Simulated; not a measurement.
## How the conductance of TaN/GaN/Mo changes with thickness

How fast does the current through TaN/GaN/Mo fall with each added layer? The lower electrode is TaN rock salt(001), the upper one Mo bcc(001); the barrier is GaN rock salt(001) (non-polar). In the first transport cell, after relaxation, the nearest pair of electrode and barrier is N–Ga at 2.14 Å, along the normal, at the lower face and Mo–N at 2.10 Å, along the normal, at the upper one. All share a net of side 3.125 Å, which strains the lower electrode by +0.0 %, the upper one by -0.8 % and the barrier by +3.5 %, against typed lattice constants near PBE's. The first steps treat the bulk electrodes alone.

Program: an electronic-structure code. Level of theory: PBE DFT, plane waves, PAW files, in the first sound run; inputs show where later runs differ. Results are calculated unless marked as measured.

### Step 1. The structure

Symmetry: Fm-3m, No. 225, cubic system. The conventional cell has a = 4.420 Å, b = 4.420 Å, c = 4.420 Å, α = 90.00°, β = 90.00°, γ = 90.00°. Nearest to N lie 6 Ta at 2.21 Å. Ta has 6 N at 2.21 Å nearest. Farther neighbours and most contacts between anions are not listed.

### Step 2. Layer spacing of the electrode, 4 atoms, electrode TaN rock salt(001)

The electrode is held to the junction's net and relaxed along the normal; its spacing is used for the ideal lead layers.

Contents of input.yaml:

```yaml
crystal:
  lattice:
    - [3.125, 0.0, 0.0]
    - [0.0, 3.125, 0.0]
    - [0.0, 0.0, 4.4204078323]
  atoms:
    - { symbol: "N", position: [0.0, 0.0, 0.0] }
    - { symbol: Ta, position: [0.5, 0.5, 0.0] }
    - { symbol: "N", position: [0.5, 0.5, 0.5] }
    - { symbol: Ta, position: [0.0, 0.0, 0.5] }
kpoints:
  mp_grid: { grid: [12, 12, 7] }
scf:
  occupations: { method: fermi_dirac, width: 0.1 }
  max_iter: 150
hamiltonian:
  xc: pbe
relax:
  f_tol: 0.01
  max_steps: 40
  cell: { fix: [a, b, angles] }
```

Command:

```console
$ dft run input.yaml --threads 4 --pin off --max-ram 10240MiB --backend cpu --events-out ev --progress --plain --runs-dir out
```

Then come: the strained electrode, 2 atoms, electrode Mo bcc(001); relaxation; the open system: T(E); conductance, atomic planes in the barrier 2, gap between the electrodes 6.32 Å; conductance, atomic planes in the barrier 3, gap between the electrodes 8.4 Å; conductance on a fine mesh, 43 atoms; conductance, atomic planes in the barrier 5, gap between the electrodes 12.56 Å; conductance on a fine mesh, atomic planes in the barrier 6, gap between the electrodes 14.64 Å; side by side; decay with thickness; the same cell, other settings, 43 atoms; A repeat with changed settings, 39 atoms. Settings of the main run: atomic planes in the barrier 4, cutoff 420 eV, 10×10×1 k-mesh, Fermi-Dirac occupations, smearing width 0.1 eV, left electrode TaN rock salt(001), right electrode Mo bcc(001), barrier GaN rock salt(001), barrier faces non-polar, net side 3.125 Å, left strain -0.0001, right strain -0.0079, barrier strain 0.035, gap between the electrodes 10.48 Å, lead length (24.37, 15.75) Å, alignment non-magnetic.

**Question.** What will these runs give for the decay constant β?

A fit of ln G against d gives β = 0.15 Å⁻¹, and step by step the slopes are 0.03, 0.48, -0.06 and 0.10 Å⁻¹. They differ by more than a fifth, so the fit is an average; how much of this is a real bend and how much error of the runs wasn't traced. At the Fermi level the layers of the barrier in the wide-window run (4 planes) hold from 0.073 to 0.23 states an eV and atom: none is empty there, through tails of the electrodes' states or through bands of its own. The program's largest error estimate on these conductances is 94 %, from the mesh across the current, in the run that gave 1.0e13 S/m², so that value may be off by a large factor, and what is derived from it shares the doubt. In 5 of these 5 runs a lead's potential steps by more than 25 meV, which the program flags as too much.

* 1/G at 6.32 Å gap: 0.0393 Ω um²
* 1/G at 14.6 Å gap: 0.122 Ω um²
* decay constant β: 0.15 Å⁻¹

No spin-orbit coupling, phonons, disorder or image charges enter; the interfaces are ordered, one cell wide and lattice-matched by strain. Semilocal gaps are too small, which can bring a band edge of the barrier nearer to the Fermi level than it is.

Wall times in the study that this comes from, which may hold more runs than are used here (PBE, cutoff 420 eV), all on 4 threads of Arm Neoverse V1, shared host:

| run | formula | atoms | k-mesh | wall time |
| --- | --- | --- | --- | --- |
| cell relaxation | TaN | 4 | 12×12×7 | 5.1 s |
| cell relaxation | Mo | 2 | 12×12×10 | 6.1 s |
| relaxation of atoms | TaGaMoN2 | 20 | 8×8×1 | 2.3 min |
| SCF, transmission and DOS | Ta12Ga4Mo11N16 | 43 | 10×10×1 | 7.6 min |
| SCF and transmission | Ta12Ga2Mo11N14 | 39 | 10×10×1 | 9 min |
| SCF and transmission | Ta12Ga3Mo11N15 | 41 | 10×10×1 | 9.3 min |
| SCF and transmission | Ta12Ga4Mo11N16 | 43 | 10×10×1 | 10 min |
| SCF and transmission | Ta12Ga5Mo11N17 | 45 | 10×10×1 | 12 min |
| SCF and transmission | Ta12Ga6Mo11N18 | 47 | 10×10×1 | 12 min |
| SCF and transmission (altered settings) | Ta12Ga2Mo11N14 | 39 | 10×10×1 | 6.8 min |

[Logs are printed without paths, hosts, clocks, repeated set-up lines and the standing remarks that a program may print on its own settings, such as how far it seeks lower states.]

[Hosts, paths, dates, database ids (printed as entryN), source tags and the programs' standing remarks are cut or masked in the printed files.]
